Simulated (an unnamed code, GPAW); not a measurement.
# Cutoff, mesh and smearing for a 10-layer slab of Pt(110)

Wanted: a convergence study on the slab a 10-layer slab of Pt(110).

Main program and level: GPAW 26.7.0 and the unnamed code; unnamed-code plane waves; slab in vacuum with a dipole correction, relaxation, in the first sound run; inputs show where later runs differ.

## (1) Set-up

The cell holds 10 atoms: 10 Pt. Its edges and angles: a = 3.920 Å, b = 2.772 Å, c = 30.473 Å, α = 90.0°, β = 90.0°, γ = 90.0°. Vacuum lies along c.

## (2) Relaxing the atoms

The atoms are relaxed first, since the surface dipole, and with it the work function, follows the positions of the outer layers. The lowest 5 atoms are held at bulk positions and keep their forces.

Input file input.yaml:

```yaml
crystal:
  lattice:
    - [3.92, 0.0, 0.0]
    - [0.0, 2.7718585823, 0.0]
    - [0.0, 0.0, 30.4733636201]
  atoms:
    - { symbol: Pt, position: [0.5, 0.5, 0.2953398946] }
    - { symbol: Pt, position: [0.0, 0.0, 0.340819918] }
    - { symbol: Pt, position: [0.5, 0.5, 0.3862999415] }
    - { symbol: Pt, position: [0.0, 0.0, 0.4317799649] }
    - { symbol: Pt, position: [0.5, 0.5, 0.4772599883] }
    - { symbol: Pt, position: [0.0, 0.0, 0.5227400117] }
    - { symbol: Pt, position: [0.5, 0.5, 0.5682200351] }
    - { symbol: Pt, position: [0.0, 0.0, 0.6137000585] }
    - { symbol: Pt, position: [0.5, 0.5, 0.659180082] }
    - { symbol: Pt, position: [0.0, 0.0, 0.7046601054] }
kpoints:
  mp_grid: { grid: [8, 11, 1] }
hamiltonian:
  xc: pbe
scf:
  occupations: { method: fermi_dirac, width: 0.1 }
efield:
  axis: 3
  dipole_correction: true
  ramp_width: 0.05
relax:
  f_tol: 0.02
  max_steps: 60
  constraints: [{ sites: [0, 1, 2, 3, 4] }]
output:
  write_potential: true
  write_density: true
  volumetric_format: npy
```

Launch:

```bash
$ dft run input.yaml --threads 4 --pin off --max-ram 8192MiB --backend cpu --events-out ev --progress --plain --runs-dir out
```

Numbers of over 12 decimals in the logs are rounded to 6 here.

What it wrote:

```text
Engine: dft, aarch64-unknown-linux-gnu
Pseudopotentials: kind: paw
Pseudopotential: Pt, paw, valence charge 18, recommended cutoff 420 eV (normal), Pt.paw
Functional definition: PBE
  parameter kappa = 0.804
  parameter beta = 0.066725
  exchange = pbe_x(kappa = kappa, mu = beta*pi^2/3)
  correlation = pbe_c(beta = beta)
Crystal: 10 atoms, lattice volume = 331.114 Å³
Basis set: ecut = 420 eV, 6481 PW (Γ), exchange–correlation on 54×40×432 points (8 copies of the dense FFT grid, shifted against one another)
Bands: 108, of which v1, the nominal top of the filled ones, is band 90 counted from 1 (89 counted from 0)
Symmetry: 4 space group operations
k-points: 30 of 88
Non-local potential: Pt, projectors of the file, l = 0: 3, l = 1: 2, l = 2: 2, l = 3: 1
PAW form: soft (Blöchl's): semilocal exchange-correlation on the pseudo side does not see the compensation charge
PAW one-centre angular grid: Pt, 590 points (default); XC on 64 Gauss nodes
Initial density: superposition of atomic densities (neutral atoms: chi_scale 0, normalization atom), corrected by the library's trained network
Initial wavefunctions: pseudopotential atomic-orbital guess
Functional: x = pbe(κ = 0.804, μ = 0.219515), c = pbe(β = 0.066725)
SCF iter   1: F=—  HF=-125227.865404 eV  |F-HF|=—  |Δ(HF+E_count)|=         —  Δρ=1.74e-2  dr2=1.75e1  ethr=1.77e-3  p=0.000 e·Å  D=1.26e-13 V/Å  ΔV_dip=-0.00 eV  dr2_dipole=1.51e-7  V_vac-E_F(+/−)=4.85/4.85 eV  ⟨swp⟩=7.7  Hψ=13657  notcnv=0  defer=66
efield: sawtooth ramp at fractional position 0.9750 (placed from the atoms, in the widest stretch of the axis that holds none; the zero of the levels goes with the place), width 0.0500; the density the first Hamiltonian is built on has a dipole p = 0.000 e·Å; the dipole correction subtracts the counter field D = 1.26e-13 V/Å, which shifts the + side's vacuum level by -0.00 eV against the − side's; the planar-averaged density in the ramp window peaks in size at 2.8e-6 e/Å³
preconditioner: auto → LDOS  [metal: Δε(μ)=0.011 eV  Ē_g=7.437 eV  σ=0.100 eV  W_gap=0.03  n_scr=78 (ndim 8)  ℏωp=20.4 eV  f_vac=0.500  D(μ)=17.98/eV (n_scr^D=186)  β→1.0]
SCF iter   2: F=—  HF=-125227.667273 eV  |F-HF|=—  |Δ(HF+E_count)|=   1.98e-1  Δρ=4.74e-3  dr2=4.36e-1  ethr=1.77e-3  p=0.000 e·Å  D=4.19e-5 V/Å  ΔV_dip=-0.00 eV  dr2_dipole=4.50e-7  V_vac-E_F(+/−)=5.20/5.20 eV  ⟨swp⟩=2.2  Hψ=3927  notcnv=0  defer=125
SCF iter   3: F=—  HF=-125227.671534 eV  |F-HF|=—  |Δ(HF+E_count)|=   4.26e-3  Δρ=1.90e-3  dr2=4.28e-2  ethr=2.42e-4  p=-0.000 e·Å  D=-7.02e-5 V/Å  ΔV_dip=0.00 eV  dr2_dipole=5.97e-7  V_vac-E_F(+/−)=5.21/5.21 eV  ⟨swp⟩=1.8  Hψ=3275  notcnv=0  defer=142
SCF iter   4: F=—  HF=-125227.666323 eV  |F-HF|=—  |Δ(HF+E_count)|=   5.21e-3  Δρ=6.22e-4  dr2=2.66e-3  ethr=2.38e-5  p=0.000 e·Å  D=1.89e-5 V/Å  ΔV_dip=-0.00 eV  dr2_dipole=1.30e-7  V_vac-E_F(+/−)=5.26/5.26 eV  ⟨swp⟩=2.0  Hψ=4564  notcnv=0  defer=142
SCF iter   5: F=—  HF=-125227.666998 eV  |F-HF|=—  |Δ(HF+E_count)|=   6.75e-4  Δρ=2.98e-4  dr2=9.82e-4  ethr=1.48e-6  p=-0.000 e·Å  D=-1.25e-5 V/Å  ΔV_dip=0.00 eV  dr2_dipole=1.45e-7  V_vac-E_F(+/−)=5.27/5.27 eV  ⟨swp⟩=2.2  Hψ=4827  notcnv=0  defer=142
SCF iter   6: F=—  HF=-125227.666920 eV  |F-HF|=—  |Δ(HF+E_count)|=   7.89e-5  Δρ=1.49e-4  dr2=2.15e-4  ethr=5.46e-7  p=0.000 e·Å  D=3.77e-6 V/Å  ΔV_dip=-0.00 eV  dr2_dipole=8.35e-9  V_vac-E_F(+/−)=5.28/5.28 eV  ⟨swp⟩=2.2  Hψ=4573  notcnv=0  defer=142
SCF iter   7: F=—  HF=-125227.666925 eV  |F-HF|=—  |Δ(HF+E_count)|=   5.75e-6  Δρ=5.84e-5  dr2=5.40e-5  ethr=1.19e-7  p=-0.000 e·Å  D=-2.95e-6 V/Å  ΔV_dip=0.00 eV  dr2_dipole=1.99e-8  V_vac-E_F(+/−)=5.29/5.29 eV  ⟨swp⟩=2.0  Hψ=4438  notcnv=0  defer=140
SCF iter   8: F=-125227.666916 eV  HF=-125227.666922 eV  |F-HF|=5.28e-6  |Δ(HF+E_count)|=   3.56e-6  Δρ=2.16e-5  dr2=6.30e-6  ethr=5.56e-9  p=-0.000 e·Å  D=-7.79e-7 V/Å  ΔV_dip=0.00 eV  dr2_dipole=1.46e-11  V_vac-E_F(+/−)=5.29/5.29 eV  ⟨swp⟩=11.3  Hψ=29999  notcnv=0
SCF 1 converged in 8 iterations: F = -125227.666916 eV  dr2 = 6.30e-6
  greatest PAW one-centre occupation: 1.000 electrons in one spin orbital (limit 2), on the Pt atom at site 7 (counted from 0), in its partial waves of l = 0
relax step   1: F+E_penalty+E_count = -125227.66691642 eV  Δ(F+E_penalty+E_count) = +0.000e0 eV  max|allowed force component| = 1.136e0 eV/Å  Δτ_max = 0.0000 Å  (8 SCF iters, dr2 threshold 1.00e-5 eV, accepted)
Initial density: handed on by an earlier stage of this run
Initial wavefunctions: those handed on with the density
iter 1 solved again at ethr=9.13e-4 eV; its pass at ethr=3.10e-3 eV (dr2=1.64e0 eV) is discarded
SCF iter   1: F=—  HF=-125227.798331 eV  |F-HF|=—  |Δ(HF+E_count)|=         —  Δρ=9.50e-3  dr2=1.55e0  ethr=9.13e-4  p=-0.000 e·Å  D=-1.04e-6 V/Å  ΔV_dip=0.00 eV  dr2_dipole=5.48e-1  V_vac-E_F(+/−)=5.28/5.28 eV  ⟨swp⟩=1.0  Hψ=11473  notcnv=0  defer=144
efield: sawtooth ramp at fractional position 0.9750 (handed on by an earlier solve), width 0.0500; the density the first Hamiltonian is built on has a dipole p = -0.000 e·Å; the dipole correction subtracts the counter field D = -1.04e-6 V/Å, which shifts the + side's vacuum level by +0.00 eV against the − side's; the planar-averaged density in the ramp window peaks in size at 2.1e-6 e/Å³
preconditioner: auto → LDOS  [metal: Δε(μ)=0.020 eV  Ē_g=7.521 eV  σ=0.100 eV  W_gap=0.05  n_scr=78 (ndim 8)  ℏωp=20.4 eV  f_vac=0.499  D(μ)=18.25/eV (n_scr^D=186)  β→1.0]
SCF iter   2: F=—  HF=-125227.780868 eV  |F-HF|=—  |Δ(HF+E_count)|=   1.75e-2  Δρ=3.18e-3  dr2=4.49e-2  ethr=8.60e-4  p=-0.001 e·Å  D=-2.87e-4 V/Å  ΔV_dip=0.01 eV  dr2_dipole=1.26e-3  V_vac-E_F(+/−)=5.29/5.28 eV  ⟨swp⟩=2.1  Hψ=4090  notcnv=0  defer=144
SCF iter   3: F=—  HF=-125227.770301 eV  |F-HF|=—  |Δ(HF+E_count)|=   1.06e-2  Δρ=1.58e-3  dr2=4.81e-2  ethr=2.50e-5  p=0.000 e·Å  D=2.38e-4 V/Å  ΔV_dip=-0.01 eV  dr2_dipole=8.26e-3  V_vac-E_F(+/−)=5.28/5.28 eV  ⟨swp⟩=2.8  Hψ=6730  notcnv=0  defer=145
SCF iter   4: F=—  HF=-125227.766073 eV  |F-HF|=—  |Δ(HF+E_count)|=   4.23e-3  Δρ=4.80e-4  dr2=1.65e-3  ethr=2.50e-5  p=0.000 e·Å  D=2.01e-4 V/Å  ΔV_dip=-0.01 eV  dr2_dipole=8.40e-5  V_vac-E_F(+/−)=5.28/5.28 eV  ⟨swp⟩=2.0  Hψ=4736  notcnv=0  defer=147
SCF iter   5: F=—  HF=-125227.765962 eV  |F-HF|=—  |Δ(HF+E_count)|=   1.11e-4  Δρ=1.91e-4  dr2=6.19e-4  ethr=9.19e-7  p=0.000 e·Å  D=2.56e-4 V/Å  ΔV_dip=-0.01 eV  dr2_dipole=2.73e-6  V_vac-E_F(+/−)=5.27/5.28 eV  ⟨swp⟩=2.5  Hψ=4925  notcnv=0  defer=147
[...]
SCF iter   5: F=—  HF=-125227.781911 eV  |F-HF|=—  |Δ(HF+E_count)|=   2.69e-4  Δρ=2.92e-4  dr2=7.54e-4  ethr=4.12e-7  p=-0.002 e·Å  D=-1.07e-3 V/Å  ΔV_dip=0.03 eV  dr2_dipole=5.19e-5  V_vac-E_F(+/−)=5.32/5.28 eV  ⟨swp⟩=2.4  Hψ=5974  notcnv=0  defer=156
SCF iter   6: F=—  HF=-125227.781872 eV  |F-HF|=—  |Δ(HF+E_count)|=   3.90e-5  Δρ=1.27e-4  dr2=1.49e-4  ethr=1.46e-7  p=-0.002 e·Å  D=-1.10e-3 V/Å  ΔV_dip=0.03 eV  dr2_dipole=2.20e-7  V_vac-E_F(+/−)=5.32/5.28 eV  ⟨swp⟩=2.0  Hψ=4586  notcnv=0  defer=156
SCF iter   7: F=—  HF=-125227.781859 eV  |F-HF|=—  |Δ(HF+E_count)|=   1.32e-5  Δρ=3.14e-5  dr2=9.49e-6  ethr=2.88e-8  p=-0.002 e·Å  D=-1.11e-3 V/Å  ΔV_dip=0.03 eV  dr2_dipole=4.44e-7  V_vac-E_F(+/−)=5.32/5.28 eV  ⟨swp⟩=2.7  Hψ=5181  notcnv=0  defer=156
SCF iter   8: F=-125227.781859 eV  HF=-125227.781859 eV  |F-HF|=7.30e-7  |Δ(HF+E_count)|=   1.24e-7  Δρ=1.12e-5  dr2=1.27e-6  ethr=1.14e-9  p=-0.002 e·Å  D=-1.10e-3 V/Å  ΔV_dip=0.03 eV  dr2_dipole=5.77e-9  V_vac-E_F(+/−)=5.32/5.28 eV  ⟨swp⟩=11.9  Hψ=26899  notcnv=0
SCF 3 converged in 8 iterations: F = -125227.781859 eV  dr2 = 1.27e-6
relax step   3: F+E_penalty+E_count = -125227.78185854 eV  Δ(F+E_penalty+E_count) = -1.594e-2 eV  max|allowed force component| = 2.148e-2 eV/Å  Δτ_max = 0.1107 Å  (8 SCF iters, dr2 threshold 5.91e-6 eV, accepted)
SCF iter   1: F=—  HF=-125227.781580 eV  |F-HF|=—  |Δ(HF+E_count)|=         —  Δρ=5.00e-4  dr2=2.59e-3  ethr=1.93e-5  p=-0.002 e·Å  D=-1.10e-3 V/Å  ΔV_dip=0.03 eV  dr2_dipole=1.46e-3  V_vac-E_F(+/−)=5.32/5.28 eV  ⟨swp⟩=2.2  Hψ=5761  notcnv=0  defer=156
efield: sawtooth ramp at fractional position 0.9750 (handed on by an earlier solve), width 0.0500; the density the first Hamiltonian is built on has a dipole p = -0.002 e·Å; the dipole correction subtracts the counter field D = -1.10e-3 V/Å, which shifts the + side's vacuum level by +0.03 eV against the − side's; the planar-averaged density in the ramp window peaks in size at 1.9e-6 e/Å³
preconditioner: auto → LDOS  [metal: Δε(μ)=0.008 eV  Ē_g=7.482 eV  σ=0.100 eV  W_gap=0.02  n_scr=78 (ndim 8)  ℏωp=20.4 eV  f_vac=0.496  D(μ)=18.53/eV (n_scr^D=186)  β→1.0]
SCF iter   2: F=—  HF=-125227.781531 eV  |F-HF|=—  |Δ(HF+E_count)|=   4.98e-5  Δρ=2.01e-4  dr2=3.94e-4  ethr=1.44e-6  p=-0.002 e·Å  D=-1.11e-3 V/Å  ΔV_dip=0.03 eV  dr2_dipole=9.06e-5  V_vac-E_F(+/−)=5.32/5.28 eV  ⟨swp⟩=2.0  Hψ=5054  notcnv=0  defer=156
SCF iter   3: F=—  HF=-125227.781503 eV  |F-HF|=—  |Δ(HF+E_count)|=   2.80e-5  Δρ=1.54e-4  dr2=1.41e-4  ethr=2.19e-7  p=-0.002 e·Å  D=-9.06e-4 V/Å  ΔV_dip=0.03 eV  dr2_dipole=6.63e-6  V_vac-E_F(+/−)=5.31/5.28 eV  ⟨swp⟩=2.9  Hψ=6165  notcnv=0  defer=156
SCF iter   4: F=—  HF=-125227.781473 eV  |F-HF|=—  |Δ(HF+E_count)|=   2.99e-5  Δρ=2.40e-5  dr2=7.65e-6  ethr=7.81e-8  p=-0.002 e·Å  D=-9.99e-4 V/Å  ΔV_dip=0.03 eV  dr2_dipole=9.16e-8  V_vac-E_F(+/−)=5.31/5.28 eV  ⟨swp⟩=2.6  Hψ=5239  notcnv=0  defer=156
SCF iter   5: F=—  HF=-125227.781961 eV  |F-HF|=—  |Δ(HF+E_count)|=   4.88e-4  Δρ=1.65e-5  dr2=2.62e-6  ethr=4.25e-9  p=-0.002 e·Å  D=-9.96e-4 V/Å  ΔV_dip=0.03 eV  dr2_dipole=1.78e-8  V_vac-E_F(+/−)=5.31/5.28 eV  ⟨swp⟩=2.1  Hψ=4564  notcnv=0  defer=156
SCF iter   6: F=—  HF=-125227.781961 eV  |F-HF|=—  |Δ(HF+E_count)|=   6.35e-8  Δρ=5.97e-6  dr2=4.14e-7  ethr=1.46e-9  p=-0.002 e·Å  D=-9.97e-4 V/Å  ΔV_dip=0.03 eV  dr2_dipole=9.03e-10  V_vac-E_F(+/−)=5.31/5.28 eV  ⟨swp⟩=1.6  Hψ=3542  notcnv=0  defer=156
SCF iter   7: F=-125227.781961 eV  HF=-125227.781961 eV  |F-HF|=1.37e-8  |Δ(HF+E_count)|=   1.19e-8  Δρ=1.64e-6  dr2=1.75e-8  ethr=5.56e-11  p=-0.002 e·Å  D=-9.96e-4 V/Å  ΔV_dip=0.03 eV  dr2_dipole=7.26e-10  V_vac-E_F(+/−)=5.31/5.28 eV  ⟨swp⟩=10.8  Hψ=24087  notcnv=0
SCF 4 converged in 7 iterations: F = -125227.781961 eV  dr2 = 1.75e-8
relax step   4: F+E_penalty+E_count = -125227.78196064 eV  Δ(F+E_penalty+E_count) = -1.021e-4 eV  max|allowed force component| = 1.773e-3 eV/Å  Δτ_max = 0.0072 Å  (7 SCF iters, accepted)
NSCF: frozen V_eff on 30 k-points
the band table was solved once a step of the walk had ended and its energy, with any forces and stress, was formed, with the checks that follow a solve (16849 applications of the Hamiltonian). They found nothing against the state; the energy, forces and stress were not computed again (output.eigenvalues in the input reference)
WARN: The output density's exchange-correlation potential varies sharply where the density is thin. Do not read a vacuum level from v_tot or v_xc, or from such a field of the output density. On a cell that repeats whose density bears no net charge and no dipole along the vacuum's axis use v_es (v_loc + v_h of the components); under efield.dipole_correction with no amplitude use v_es + v_field, which holds any externa [...]
SCF converged after 7 iterations
Free energy (F): -125227.781961 eV
Harris-Foulkes:  -125227.781961 eV  (|F-HF|=1.37e-8)
Internal energy: -125227.190342 eV  (E = F + TS)
E sigma→0 (E₀):  -125227.486151 eV
Entropy (-TS):   -0.591619 eV (-59.162 meV/atom)
Fermi energy:    7.726511 eV
Dipole field:    D = -0.000968 V/Å  (p = -0.001771 e·Å, saw-weighted, corrected)
Work function:   Φ+ = 5.3135 eV   Φ− = 5.2840 eV
Levels:          The Fermi level and band energies are counted from a zero that moves with the ramp; work functions are not
--- Per-component energies (eV) ---
  E_band       = -4055.483430
  E_kinetic    = 6372.338306
  E_local      = -411979.403570  (includes V_loc(G=0)·N_el)
  E_nonlocal   = 2000.818027
  E_hartree    = 202729.651091
  E_xc         = -2613.832464
  E_vxc        = -3022.773225  (∫ρ·V_xc dr)
  E_paw        = -94540.586768  (= ΣΔE_a)
  E_vpaw       = -2885.740795  (= ΣTr[D̂ρ^β])
  E_aug_tail   = 0.002016  (compensation charges beyond the density's cutoff)
  E_efield     = 0.000001  (sawtooth field / dipole correction)
  E_vefield    = 0.011563  (∫n·V_field dr)
  E_ewald      = 172803.823019
  E_smearing   = -0.591619  (= −TS)
  E_closure    = 0.000000  (closes the sum)
  Σ components = -125227.781961   (vs F -125227.781961, Δ=0.00e0)
--- Forces (eV/Å), atoms counted from 1 ---
  atom   1  Pt     0.00000000     0.00000000     0.43177856
  atom   2  Pt     0.00000000     0.00000000    -1.13831413
  atom   3  Pt     0.00000000     0.00000000    -0.06754554
  atom   4  Pt     0.00000000     0.00000000     0.39367790
  atom   5  Pt     0.00000000     0.00000000     0.38104806
  atom   6  Pt     0.00000000     0.00000000     0.00177339
  atom   7  Pt     0.00000000     0.00000000    -0.00116472
  atom   8  Pt     0.00000000     0.00000000    -0.00143982
  atom   9  Pt     0.00000000     0.00000000    -0.00106778
  atom  10  Pt     0.00000000     0.00000000     0.00120963
  max |Σ_I F_I| component: 4.45e-5 eV/Å
--- Band table (eV; the first three rows and the last of 30) ---
  k-point 0: bands = [... 86 lower, 7.0580, 7.2790, 7.4001, 7.6681, 7.7589, 7.7611, 7.7635, 8.0893, ... 14 higher]
  k-point 1: bands = [... 86 lower, 7.0381, 7.3204, 7.3407, 7.4588, 7.5707, 7.6798, 7.8437, 8.0101, ... 14 higher]
  k-point 2: bands = [... 86 lower, 6.9959, 7.1559, 7.1563, 7.4106, 7.5260, 7.9747, 8.0140, 8.0985, ... 14 higher]
  k-point 29: bands = [... 86 lower, 7.7552, 7.7605, 7.9566, 7.9894, 8.4418, 8.4511, 9.8924, 9.9050, ... 14 higher]
--- Relaxed structure (4 steps of the walk, 4 accepted, 0 SCFs on fresh bases) ---
  F+E_penalty+E_count = -125227.78196064 eV   max|allowed force component| = 1.773e-3 eV/Å
  atoms:
    - { symbol: Pt, position: [0.5, 0.5, 0.2953398946] }
    - { symbol: Pt, position: [0.0, 0.0, 0.340819918] }
    - { symbol: Pt, position: [0.5, 0.5, 0.386300] }
    - { symbol: Pt, position: [0.0, 0.0, 0.4317799649] }
    - { symbol: Pt, position: [0.5, 0.5, 0.4772599883] }
    - { symbol: Pt, position: [0.0, 0.0, 0.524978] }
    - { symbol: Pt, position: [0.5, 0.5, 0.571333] }
    - { symbol: Pt, position: [0.0, 0.0, 0.617869] }
    - { symbol: Pt, position: [0.5, 0.5, 0.667722] }
    - { symbol: Pt, position: [0.0, 0.0, 0.708375] }
```

It took 4 min on 4 threads of Arm Neoverse N1, shared host; peak memory 1.4 GiB.

Relaxation path:

| step | energy less that of the first step (eV) | largest force component (eV/Å) |
| --- | --- | --- |
| 1 | 0.0000 | 1.1361 |
| 2 | -0.0990 | 0.3075 |
| 3 | -0.1149 | 0.0215 |
| 4 | -0.1150 | 0.0018 |

Forces are held to the 4 operations that the run works with; a distortion that breaks them can't arise in this run.

The atoms that moved most (Å):

| atom | dx | dy | dz | length |
| --- | --- | --- | --- | --- |
| Pt9 | 0.000 | 0.000 | 0.260 | 0.260 |
| Pt8 | 0.000 | 0.000 | 0.127 | 0.127 |
| Pt10 | 0.000 | 0.000 | 0.113 | 0.113 |
| Pt7 | 0.000 | 0.000 | 0.095 | 0.095 |
| Pt6 | 0.000 | 0.000 | 0.068 | 0.068 |

The relaxed structure:

```
Pt
1.0
     3.92000    0.00000    0.00000
     0.00000    2.77186    0.00000
     0.00000    0.00000   30.47336
Pt
10
Direct
  0.50000 0.50000 0.29534
  0.00000 0.00000 0.34082
  0.50000 0.50000 0.38630
  0.00000 0.00000 0.43178
  0.50000 0.50000 0.47726
  0.00000 0.00000 0.52498
  0.50000 0.50000 0.57133
  0.00000 0.00000 0.61787
  0.50000 0.50000 0.66772
  0.00000 0.00000 0.70838
```

This step gave:

* free energy: -125227.7820 eV
* smearing term TS: 0.5916 eV
* symmetry operations: 4
* upper work function: 5.314 eV
* lower work function: 5.284 eV
* dipole along the normal: -0.001771 e·Å
* dipole field: -9.68e-4 V/Å
* vacuum level above: 13.04 eV
* vacuum level below: 13.01 eV

The electrostatic potential energy of an electron (with the applied field's), less the Fermi level, planar mean oscillates, so the rows of the table below give means over windows of 1.41 Å about each position, cut where the curve ends. Its maxima inside the range that stand out by 2 % of the span (Å: eV): 9.7: -9.66, 11.1: -10.3, 12.4: -10.2, 13.8: -10.1, 15.2: -8.73, 16.6: -9.56, 18.1: -9.47, 19.6: -7.44, 21.0: -12.8. Its minima: 9.0: -13.3, 10.4: -14.2, 11.7: -14.3, 13.1: -14.3, 14.5: -14.2, 15.9: -14.0, 17.4: -14.1, 18.8: -13.9, 20.5: -14.4, 21.4: -13.9.

Table of electrostatic potential energy of an electron (with the applied field's), less the Fermi level, planar mean by z; means over each step:

| z (Å) | electrostatic potential energy of an electron (with the applied field's), less the Fermi level, planar mean (eV) |
| --- | --- |
| 0.70 | 5.29 |
| 2.11 | 5.28 |
| 3.52 | 5.28 |
| 4.93 | 5.28 |
| 6.34 | 5.23 |
| 7.75 | 2.52 |
| 9.16 | -10.8 |
| 10.57 | -12.1 |
| 11.98 | -12.3 |
| 13.39 | -12.2 |
| 14.80 | -11.6 |
| 16.21 | -11.8 |
| 17.62 | -11.8 |
| 19.03 | -11.1 |
| 20.44 | -12.7 |
| 21.85 | -8.67 |
| 23.26 | 4.54 |
| 24.67 | 5.30 |
| 26.08 | 5.31 |
| 27.49 | 5.31 |
| 28.90 | 5.31 |
| 30.31 | 5.31 |

The valence density, planar mean oscillates, so the rows of the table below give means over windows of 1.41 Å about each position, cut where the curve ends. Its maxima inside the range that stand out by 2 % of the span (Å: e/Å³): 9.0: 1.47, 10.4: 1.52, 11.7: 1.52, 13.1: 1.52, 14.5: 1.52, 15.9: 1.51, 17.4: 1.51, 18.8: 1.50, 20.3: 1.53, 21.6: 1.49. Its minima: 9.7: 0.844, 11.1: 0.851, 12.4: 0.841, 13.8: 0.834, 15.2: 0.741, 16.6: 0.807, 18.1: 0.801, 19.6: 0.660, 21.0: 1.09.

Valence density, planar mean against z; means over each step:

| z (Å) | valence density, planar mean (e/Å³) |
| --- | --- |
| 4.93 | 4.5e-5 |
| 6.34 | 0.00211 |
| 7.75 | 0.148 |
| 9.16 | 1.14 |
| 10.57 | 1.19 |
| 11.98 | 1.19 |
| 13.39 | 1.19 |
| 14.80 | 1.15 |
| 16.21 | 1.17 |
| 17.62 | 1.17 |
| 19.03 | 1.12 |
| 20.44 | 1.24 |
| 21.85 | 0.994 |
| 23.26 | 0.0360 |
| 24.67 | 6.4e-4 |
| 26.08 | 1.4e-5 |

The relaxation lowered the energy of the cell by 0.115 eV.

(Continued in part 2 of 3.)

[Logs are printed without paths, hosts, clocks, repeated set-up lines and the standing remarks that a program may print on its own settings, such as how far it seeks lower states.]

[Hosts, paths, dates, database ids (printed as entryN), source tags and the programs' standing remarks are cut or masked in the printed files.]
